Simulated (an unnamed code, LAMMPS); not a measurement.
# Charge trapping in a frame of liquid Na2CO3 from 1140 K (108 atoms), part 3 of 4

Does an extra electron or hole in a frame of liquid Na2CO3 from 1140 K (108 atoms) stay spread out, or do the atoms trap it?

unnamed code; Kohn-Sham DFT, r2SCAN, PAW (set soft_2), plane waves.

The cell: 18 C, 54 O and 36 Na. The network of bonds at the start is that of the classical potential that made the cell. Sampling is at Γ alone, for a cell whose shortest periodic width is 12 Å. The liquid is relaxed first.

So far. Step 2 (Single point at the start): The r.m.s. force at the start is 2.6 eV/Å. Step 3 (Relaxation): The relaxation converged after 65 steps, 29.4 eV below its start, with a largest force component of 0.013 eV/Å.

## (4) Single point at the relaxed geometry

The electronic structure is read at the final geometry, in a run of its own.

Input file input.yaml:

```yaml
crystal:
  lattice:
    - [11.71575, 0.0, 0.0]
    - [0.0, 11.71575, 0.0]
    - [0.0, 0.0, 11.71575]
  atoms:
    - { symbol: C, position: [0.30957, 0.05562, 0.64053] }
    - { symbol: O, position: [0.40955, 0.0912, 0.61168] }
    - { symbol: O, position: [0.29502, 0.94922, 0.66741] }
    - { symbol: O, position: [0.22312, 0.12351, 0.64308] }
    - { symbol: C, position: [0.51358, 0.87387, 0.30201] }
    - { symbol: O, position: [0.47643, 0.91213, 0.39843] }
    [... 96 atom lines left out ...]
    - { symbol: Na, position: [0.34451, 0.5788, 0.6684] }
    - { symbol: Na, position: [0.61032, 0.49216, 0.64798] }
    - { symbol: Na, position: [0.77229, 0.65224, 0.9353] }
    - { symbol: Na, position: [0.66947, 0.87892, 0.47306] }
    - { symbol: Na, position: [0.72028, 0.17657, 0.51332] }
    - { symbol: Na, position: [0.43169, 0.11794, 0.41529] }
kpoints:
  mp_grid: { grid: [1, 1, 1] }
hamiltonian:
  xc: r2scan
scf:
  occupations: { method: fixed }
output:
  forces: true
  stress: true
  populations: intrinsic
  dos:
    method: { smearing: { sigma: 0.08 } }
    de: 0.1
    projected: { site_lists: { C: [C], Na: [Na], O: [O] } }
  eigenvalues: true
  write_density: true
  write_potential: true
  volumetric_format: npy
```

Command:

```console
dft run input.yaml --threads 8 --pin off --max-ram 15872MiB --backend cpu --events-out ev --progress --plain --runs-dir out
```

Numbers of over 12 decimals in the logs are rounded to 6 here.

The log of the run:

```text
[...]
Crystal: 108 atoms, lattice volume = 1608.090 Å³
Basis set: ecut = 500 eV, 40747 PW (Γ), exchange–correlation on 360×360×360 points (64 copies of the dense FFT grid, shifted against one another)
Bands: 468, of which v1, the nominal top of the filled ones, is band 360 counted from 1 (359 counted from 0)
Symmetry: 1 space group operations
[...]
k-points: 1
[...]
SCF iter   1: F=—  HF=-88877.199688 eV  |F-HF|=—  |Δ(HF+E_count)|=         —  Δρ=9.79e-3  dr2=1.15e0  dr2_τ=8.86e0  ethr=1.77e-3  ⟨swp⟩=5.0  Hψ=1430  notcnv=0  defer=106
[...]
SCF iter  10: F=-88878.619966 eV  HF=-88878.619966 eV  |F-HF|=2.53e-8  |Δ(HF+E_count)|=   8.28e-8  Δρ=1.03e-6  dr2=1.90e-8  dr2_τ=2.06e-9  ethr=1.39e-11  ⟨swp⟩=9.0  Hψ=2847  notcnv=0
SCF 1 converged in 10 iterations: F = -88878.619966 eV  dr2 = 1.90e-8
[...]
WARN: The input density's exchange-correlation potential varies sharply where the density is thin. Do not read a vacuum level from v_tot or v_xc, or from such a field of the output density. On a cell that repeats whose density bears no net charge and no dipole along the vacuum's axis use v_es (v_loc + v_h of the components); [...]
SCF converged after 10 iterations
Free energy (F): -88878.619966 eV
[...]
Internal energy: -88878.619966 eV  (E = F + TS)
E sigma→0 (E₀):  -88878.619966 eV
Fermi energy:    1.618768 eV
[...]
--- Forces (eV/Å), atoms counted from 1 ---
  atom   1  C      0.01595843    -0.01475664    -0.00118832
  atom   2  O     -0.00218836     0.00669803     0.00029566
  atom   3  O     -0.00380384     0.00445820     0.00072661
  atom   4  O     -0.01044112     0.00506539     0.00130533
  atom   5  C      0.00036493     0.00522461     0.00314814
  atom   6  O      0.00203766    -0.00013998    -0.00336897
  atom   7  O     -0.00809784     0.00082814    -0.00037689
  atom   8  O      0.00068867     0.00071735    -0.00000008
  atom   9  C     -0.00419545    -0.00296279     0.01451085
  atom  10  O      0.00189184    -0.00217440    -0.00064332
  atom  11  O      0.00379450     0.00191195    -0.00701007
  atom  12  O      0.00564771    -0.00477395    -0.00685562
  atom  13  C      0.00092668     0.00597497     0.00088165
  atom  14  O      0.00382232     0.00294367    -0.00360452
[...]
atom 107  Na     0.00184491     0.00175700     0.00422100
  atom 108  Na    -0.00236311    -0.00110494     0.00527031
  max |Σ_I F_I| component: 3.06e-4 eV/Å
--- Stress (GPa, compression-positive) ---
       -0.972049       0.259301      -0.006089
        0.259301      -1.243250       0.409896
       -0.006089       0.409896      -1.136790
  P = ⅓ Tr σ = -1.1174 GPa (-11.174 kbar)
--- Band table (eV) ---
[...]
--- intrinsic populations: 108 sites ---
  site symbol       q [e]
     0      C      3.3262
     1      O      6.7458
     2      O      6.7716
[...]
107     Na      8.1874
  spilling = 0.000000 (of n_electrons = 720.000000)
```

Run time: 77 s. Hardware: 8 threads of Arm Neoverse N1, shared host; peak memory 4.8 GiB; 10 min of CPU time.

The program notes that the exchange-correlation potential is rough where the density is thin.

Read from the output:

```
free energy                                      : -88878.6200 eV
free energy per atom                             : -822.9502 eV/atom
SCF cycles                                       : 10
pressure                                         : -1.117 GPa
r.m.s. force component                           : 0.00388 eV/Å
longest force                                    : 0.02177 eV/Å
Fermi energy                                     : 1.619 eV
gap (highest filled to lowest empty level) : 3.811 eV
```

Intrinsic-atomic-orbital charges by element and coordination:

| element | coordination | atoms | mean charge (e) | spread | least | most |
| --- | --- | --- | --- | --- | --- | --- |
| C | all | 18 | 0.662 | 0.0096 | 0.645 | 0.679 |
| Na | all | 36 | 0.801 | 0.0098 | 0.778 | 0.817 |
| Na | 4 | 7 | 0.808 | 0.0076 | 0.797 | 0.817 |
| Na | 5 | 22 | 0.802 | 0.008 | 0.786 | 0.817 |
| Na | 6 | 6 | 0.795 | 0.0101 | 0.778 | 0.807 |
| Na | 7 | 1 | 0.782 | 0 | 0.782 | 0.782 |
| O | all | 54 | -0.755 | 0.0164 | -0.817 | -0.721 |
| O | 3 | 4 | -0.742 | 0.0122 | -0.751 | -0.721 |
| O | 4 | 27 | -0.750 | 0.0118 | -0.776 | -0.727 |
| O | 5 | 23 | -0.763 | 0.0181 | -0.817 | -0.733 |

States in the cell by windows of 1 eV, zero at the Fermi level; the larger projections on atomic orbitals stand beside the total:

| from (eV) | to (eV) | total | O p | C p | O s |
| --- | --- | --- | --- | --- | --- |
| -10 | -9 | 0.0 | 0.0 | 0.0 | 0.0 |
| -9 | -8 | 10.1 | 5.6 | 0.0 | 2.7 |
| -8 | -7 | 25.9 | 14.4 | 0.1 | 7.4 |
| -7 | -6 | 49.8 | 32.9 | 9.9 | 5.4 |
| -6 | -5 | 58.1 | 37.1 | 14.9 | 4.9 |
| -5 | -3 | 0.0 | 0.0 | 0.0 | 0.0 |
| -3 | -2 | 50.1 | 47.1 | 0.1 | 0.2 |
| -2 | -1 | 93.9 | 91.6 | 0.1 | 0.1 |
| -1 | 0 | 34.2 | 33.8 | 0.0 | 0.0 |
| 0 | 1 | 1.8 | 1.8 | 0.0 | 0.0 |
| 1 | 3 | 0.0 | 0.0 | 0.0 | 0.0 |
| 3 | 4 | 2.0 | 0.0 | 0.0 | 0.4 |
| 4 | 5 | 3.0 | 0.1 | 0.1 | 0.3 |

The curve was stored every 0.100 eV, coarse against its broadening of 0.08 eV, so these counts are rough.

With fixed occupations the program's Fermi level is the highest filled level; weight inside the gap is the broadening of levels at its edges.

Between -26 and -10 eV lie 324 more states.

The stored curve holds about 648 of the 720 electrons; the rest, give or take the few that broadening carries across the Fermi level, lie in deeper levels below its range.

The levels nearest the highest filled one (over half full), pooled over k-points and spins:

| level less the highest filled one (eV) | occupation |
| --- | --- |
| -0.25 | 2 |
| -0.215 | 2 |
| -0.207 | 2 |
| -0.184 | 2 |
| -0.123 | 2 |
| 0 | 2 |
| 3.81 | 0 |
| 4.84 | 0 |
| 4.96 | 0 |
| 5.03 | 0 |
| 5.11 | 0 |
| 5.27 | 0 |

Valence density in the bc plane at fractional x = 0.080, with atoms of C and O and Na within 0.2 Å of it. It is the smooth field of the valence electrons, not physical close to the nuclei.

Ten steps, logarithmic in the rise over the least value, from '0' (0 e/Å³) to '9' (14 e/Å³), each cell a mean:
```
222111100001356532233210025531111
443211100000245421000000024521113
664210000000012111100001111100135
775200000000000025631123432100136
543100000000110036741136764200123
111000000123431113311146774200111
100000000246763100000124542113663
100000000247764221100011111016996
100000000124565432100000000014774
000002552012455432100000000000110
110017996113566421000000000000001
332116996114676420000000000000013
432102331013565310000000000000123
221000000001222100100001100000012
110000000000000000000134321000001
664100000000000000001367643210002
997211221000000000001367755432115
886213443100000000000234455542114
221013443100000000000011234432101
000012222100000000000000011111000
000000112210000000111100000000000
000000158851000012355420000000000
000000279972111113577631000000000
000111146631234323577521001110000
```
Columns run along b (11.7 Å), rows up along c (11.7 Å). Atoms in or near the plane, at fractional coordinates: C at (0.80, 0.27), C at (0.43, 0.61), O at (0.37, 0.70), O at (0.60, 0.05), O at (0.74, 0.78), Na at (0.26, 0.06), Na at (0.03, 0.29), Na at (0.20, 0.54).

Electrostatic potential energy in the bc plane at fractional x = 0.080, with atoms of C and O and Na within 0.2 Å of it. With pseudopotentials it is smooth inside the atoms' cores, unlike the true potential.

Ten even steps from '0' (-43 eV) to '9' (8 eV), each cell a mean:
```
888999998899964699999999975578999
668999999999987899999999986679998
127999999999999998899999998899996
017999999999999985478999889999994
679999988999999973268983127999998
999999999998899987789983027999999
899999999973149999999997689997447
899999999972017899999999999984003
899999999997410379999999999987336
999997567998500179999999999999889
999983004899622689999999999999999
999984014898302899999999999999999
799998778999646999999999999999998
999999999999999998889999999999999
999999999999999999899998999999999
546899999999999999999841378889987
002799999999999999999830131268984
114899789999999999999987620048986
878999779999999999999999864479998
999999999999999999999999999999999
999999988889999999999999999999999
999999852258999999866899999999999
999999830038999998500499999999999
999999874478998898622699988889999
```
Columns run along b (11.7 Å; values clipped at the 3rd and 97th percentile), rows up along c (11.7 Å). Atoms in or near the plane, at fractional coordinates: C at (0.80, 0.27), C at (0.43, 0.61), O at (0.37, 0.70), O at (0.60, 0.05), O at (0.74, 0.78), Na at (0.26, 0.06), Na at (0.03, 0.29), Na at (0.20, 0.54).

Between filled and empty levels lie 3.81 eV (at Γ alone); a semilocal functional tends to put such gaps too low. In a disordered cell it changes from sample to sample and from frame to frame. Mean intrinsic-atomic-orbital charges: C +0.66, Na +0.80, O -0.76 e.

## (5) An extra electron, atoms held

The electron count changes by one with the atoms held: a vertical process, on a uniform background, with spin and a narrow Fermi–Dirac smearing. Its energy against the neutral cell hangs on the program's zero of potential.

Input file input.yaml:

```yaml
crystal:
  lattice:
    - [11.71575, 0.0, 0.0]
    - [0.0, 11.71575, 0.0]
    - [0.0, 0.0, 11.71575]
  atoms:
    [... the 108 atom lines of step 4 ...]
total_charge: -1
kpoints:
  mp_grid: { grid: [1, 1, 1] }
hamiltonian:
  xc: r2scan
scf:
  occupations: { method: fermi_dirac, width: 0.01 }
  lower_state_search: "off"
output:
  forces: true
  stress: true
  populations: true
  dos:
    method: { smearing: { sigma: 0.1 } }
    de: 0.1
    projected: { site_lists: { C: [C], Na: [Na], O: [O] } }
  eigenvalues: true
  write_density: true
  write_potential: true
  volumetric_format: npy
magnetization:
  spin_polarized: true
  initial_magnetization: 1
```

The log of the run:

```text
[...]
Crystal: 108 atoms, lattice volume = 1608.090 Å³
Basis set: ecut = 500 eV, 40747 PW (Γ), exchange–correlation on 360×360×360 points (64 copies of the dense FFT grid, shifted against one another)
Bands: 469, of which v1, the nominal top of the filled ones, is band 361 counted from 1 (360 counted from 0)
Symmetry: 1 space group operations
[...]
k-points: 1
[...]
Starting moments: Σ|m| = 1 μB on 108 of 108 sites
[...]
SCF iter   1: F=-88828.825483 eV  HF=-88913.737739 eV  |F-HF|=8.49e1  |Δ(HF+E_count)|=         —  Δρ=4.60e-2 (↑4.50e-2 ↓4.60e-2)  dr2=1.22e2  dr2_τ=1.92e0  dr2_m=8.94e-3  M=1.000 μB ∫|m|=1.006 μB  β_m=1.00  ethr=3.10e-3  ⟨swp⟩=6.0  Hψ=3526  notcnv=0  defer=2
[...]
spin=Collinear: Resta preconditioning applied to the charge; magnetization (m = ρ↑ − ρ↓) channel mixes plain (no charge-response kernel on spin).
SCF iter   2: F=-88857.762470 eV  HF=-88887.808775 eV  |F-HF|=3.00e1  |Δ(HF+E_count)|=         —  Δρ=2.91e-2 (↑2.91e-2 ↓2.91e-2)  dr2=5.20e1  dr2_τ=4.94e-1  dr2_m=1.26e-4  M=0.991 μB ∫|m|=1.015 μB  β_m=0.30  ethr=3.10e-3  ⟨swp⟩=2.0  Hψ=1824  notcnv=0  defer=202
[...]
SCF iter   9: F=-88873.291340 eV  HF=-88873.289809 eV  |F-HF|=1.53e-3  |Δ(HF+E_count)|=   1.13e-3  Δρ=1.38e-4 (↑1.26e-4 ↓1.38e-4)  dr2=6.40e-4  dr2_τ=1.44e-5  dr2_m=8.16e-5  M=0.990 μB ∫|m|=1.022 μB  β_m=1.20  ethr=2.41e-7  ⟨swp⟩=2.5  Hψ=1481  notcnv=0  defer=202
[...]
spin-set hold released at iteration 9 (site moments contracting): the magnetisation degrees of freedom join the quasi-Newton model from the next iteration; the mixer history was flushed
SCF iter  10: F=-88873.291668 eV  HF=-88873.291310 eV  |F-HF|=3.58e-4  |Δ(HF+E_count)|=   1.50e-3  Δρ=9.96e-5 (↑9.96e-5 ↓8.41e-5)  dr2=1.37e-3  dr2_τ=7.31e-6  dr2_m=7.44e-6  M=0.995 μB ∫|m|=1.032 μB  β_m=1.20  ethr=8.88e-8  ⟨swp⟩=3.0  Hψ=1447  notcnv=0  defer=202  κ⁻¹=1.0e0(r=1)
[...]
SCF iter  20: F=-88873.292857 eV  HF=-88873.292857 eV  |F-HF|=4.46e-8  |Δ(HF+E_count)|=   6.33e-8  Δρ=4.50e-7 (↑4.19e-7 ↓4.50e-7)  dr2=1.66e-8  dr2_τ=1.23e-10  dr2_m=2.64e-10  M=0.996 μB ∫|m|=1.035 μB  ethr=1.26e-11  ⟨swp⟩=7.0  Hψ=5912  notcnv=0
SCF 1 converged in 20 iterations: F = -88873.292857 eV  dr2 = 1.66e-8
[...]
this state was not tested for a lower state beside it, because the mixer in use, unlike msr1, does not test its closes by its own steps (another_mixer; see scf.mixing.algorithm and scf.lower_state_search)
SCF converged after 20 iterations
Magnetization: 0.9964 μB (360.9982 up, 360.0018 down)
Absolute magnetization: 1.0374 μB (∫|ρ↑−ρ↓|, with the PAW one-centre terms)
[...]
Per-site moments (μB) at R_I (Å): [(0.000167895, 0.531364), (0.000575862, 0.531476), (0.000542378, 0.535001), (0.000612754, 0.531364), (0.000179637, 0.528509), [...]
Free energy (F): -88873.292857 eV
[...]
Internal energy: -88873.292591 eV  (E = F + TS)
E sigma→0 (E₀):  -88873.292724 eV
Entropy (-TS):   -0.000266 eV (-0.002 meV/atom)
Fermi energy:    5.300548 eV
[...]
--- Forces (eV/Å), atoms counted from 1 ---
  atom   1  C     -0.02810741     0.03436441    -0.00060803
  atom   2  O      0.01358101    -0.00619537     0.01046835
  atom   3  O      0.01155814    -0.03361767    -0.00532677
  atom   4  O      0.03178282    -0.02122059     0.01095818
  atom   5  C      0.03886311    -0.00624712    -0.01372847
  atom   6  O     -0.00867134    -0.01457368     0.02985785
  atom   7  O     -0.00897508     0.00326666     0.00716514
  atom   8  O     -0.03840531    -0.01769967     0.01791964
  atom   9  C      0.00822752    -0.04204449    -0.09521141
  atom  10  O     -0.01079981     0.02846951     0.03476654
  atom  11  O     -0.02515707     0.00347939     0.04936593
  atom  12  O     -0.04971855     0.05253918     0.06531832
  atom  13  C      0.06579664     0.02862759     0.15386240
  atom  14  O     -0.01578186     0.04868105    -0.07305168
[...]
atom 107  Na     0.02888175     0.00410423    -0.03440386
  atom 108  Na    -0.00822857     0.03263953    -0.02506553
  max |Σ_I F_I| component: 2.90e-4 eV/Å
--- Stress (GPa, compression-positive) ---
       -1.089662       0.269520      -0.002594
        0.269520      -1.345926       0.371307
       -0.002594       0.371307      -1.269898
  P = ⅓ Tr σ = -1.2352 GPa (-12.352 kbar)
--- Band table (eV) ---
[...]
--- Löwdin populations: 108 sites ---
  site symbol       q [e]    m [muB]
     0      C      3.2870     0.0008
     1      O      6.6762     0.0019
     2      O      6.7067     0.0017
[...]
107     Na      8.2085     0.0183
  spilling = 0.006369 (of n_electrons = 721.000000)
```

It took 4.9 min on 8 threads; peak memory 7.1 GiB.

The program notes that the stability of the SCF solution was not settled.

An extra electron, atoms held: the energy stands 5.33 eV above that of the reference, with a moment of 1.00 μB.

The levels nearest the highest filled one (over half full), pooled over k-points and spins:

| level less the highest filled one (eV) | occupation |
| --- | --- |
| -3.75 | 1 |
| -3.72 | 1 |
| -3.71 | 1 |
| 0 | 0.998 |
| 0.126 | 0.002 |
| 0.918 | 0 |
| 1.15 | 0 |
| 1.17 | 0 |

Spin density in the bc plane at fractional x = 0.080, with atoms of C and O and Na within 0.2 Å of it.

Ten even steps from '0' (-0.57 × 1e-3 e/Å³) to '9' (3.38 × 1e-3 e/Å³), each cell a mean:
```
333223444332121011111122322122223
111122344432110012222222221112211
241122344432211122222222111122110
031123344332222221111111111122110
011123333322222211111112421112211
112223332211111221111112321112221
222223322112211122222221111111111
222222222113421122222222211111221
222222222111112221222232222221122
222222112211122321222333222222222
112221111211000112223333333333222
111222332211231112233333333333211
111233333321242112333333334433211
112345554432111223333322233443221
223455544433333344332211123443322
122344333444445555432136213543322
242232112344556665542139513532221
232221431235566666543111122111122
444421431245667766543322344111123
666532112356677665443333444222235
677765433346666654322223444333345
667776424324555542111112344444455
566666437523332221288312344444445
554444432222111111132112333333344
```
Columns run along b (11.7 Å), rows up along c (11.7 Å). Atoms in or near the plane, at fractional coordinates: C at (0.80, 0.27), C at (0.43, 0.61), O at (0.37, 0.70), O at (0.60, 0.05), O at (0.74, 0.78), Na at (0.26, 0.06), Na at (0.03, 0.29), Na at (0.20, 0.54).

(Part 3 of 4 ends here.)

[Logs are printed without paths, hosts, clocks, repeated set-up lines and the standing remarks that a program may print on its own settings, such as how far it seeks lower states.]

[Hosts, paths, dates, database ids (printed as entryN), source tags and the programs' standing remarks are cut or masked in the printed files.]
